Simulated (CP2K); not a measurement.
Consider phenolate at its PBE geometry (Å).

```xyz
12

O     2.5675    0.9390    0.2137
C     1.3684    0.4969    0.1136
C     0.3092    1.2372   -0.5455
C    -0.9932    0.7559   -0.6463
C    -1.3613   -0.4935   -0.1115
C    -0.3633   -1.2480    0.5346
C     0.9457   -0.7851    0.6470
H     0.5770    2.2098   -0.9671
H    -1.7488    1.3648   -1.1557
H    -2.3850   -0.8632   -0.1926
H    -0.6216   -2.2255    0.9579
H     1.7054   -1.3884    1.1519
```

Method: CP2K XAS_TDP, all-electron GAPW, PBEh(45%), aug-cc-pVDZ, TDA, GW2X-corrected core level, no relativity.

Question: Where do the C K-edge lines lie, and how strong are they?

Leading lines: C2 288.54 eV, C3 286.71 eV, C4 287.34 eV and C5 287.69 eV. The leading line of an atom is its first one with 35 % of the strongest within 2.5 eV of its lowest line over the strength cut. Core ionisation energies at this level: C3 286.23, C4 287.24, C2 288.09 and C5 286.51 eV.

The first six lines of each atom with a strength over 0.0015:

| atom | energy (eV) | states | strength, one atom | above the computed threshold |
| --- | --- | --- | --- | --- |
| C2 (bonded to 2 C and O) | 288.54 | 1 | 0.0626 | yes |
|  | 291.82 | 1 | 0.0017 | yes |
|  | 293.34 | 1 | 0.0056 | yes |
|  | 293.97 | 1 | 0.0015 | yes |
|  | 295.07 | 1 | 0.0095 | yes |
|  | 295.36 | 1 | 0.0057 | yes |
| C3 (bonded to 2 C and H), 2 alike | 286.71 | 1 | 0.0412 | yes |
|  | 287.75 | 1 | 0.0033 | yes |
|  | 289.79 | 1 | 0.0071 | yes |
|  | 289.80 | 1 | 0.0019 | yes |
|  | 290.49 | 1 | 0.0036 | yes |
|  | 290.59 | 1 | 0.0016 | yes |
| C4 (bonded to 2 C and H), 2 alike | 287.34 | 1 | 0.0516 | yes |
|  | 288.42 | 1 | 0.0068 | yes |
|  | 289.96 | 1 | 0.0015 | yes |
|  | 290.56 | 1 | 0.0019 | yes |
|  | 290.65 | 1 | 0.0115 | yes |
|  | 294.55 | 1 | 0.0080 | yes |
| C5 (bonded to 2 C and H) | 287.64 | 1 | 0.0060 | yes |
|  | 287.69 | 1 | 0.0453 | yes |
|  | 289.75 | 1 | 0.0015 | yes |
|  | 289.94 | 1 | 0.0106 | yes |
|  | 291.09 | 1 | 0.0028 | yes |
|  | 292.21 | 1 | 0.0022 | yes |

Lines are vertical, at one geometry, with no vibrational structure. GW2X ionisation energies and lines can be off by 1 to 2 eV either way, and a good line position may hide errors that cancel. These values hold no scalar relativity, about 0.1 eV for C 1s. Rydberg lines, and the discretised continuum above threshold, depend on the basis and the box. The ion (charge -1) is isolated, with no counter-ion or solvent. In an isolated anion many lines lie above the ionisation threshold and are held only by the finite basis.

Cost of the run (CP2K, core-level spectrum, PBEh(45%), all-electron, C6H5O, 12 atoms, charge -1, basis aug-cc-pVDZ): 34 s of wall time on 2 threads of Arm Neoverse V2, shared host.

[Banner, clock and machine lines of the logs are left out without a mark of their own.]

[Logs are printed without paths, hosts, clocks, repeated set-up lines and the standing remarks that a program may print on its own settings, such as how far it seeks lower states.]

[Hosts, paths, dates, database ids (printed as entryN), source tags and the programs' standing remarks are cut or masked in the printed files.]
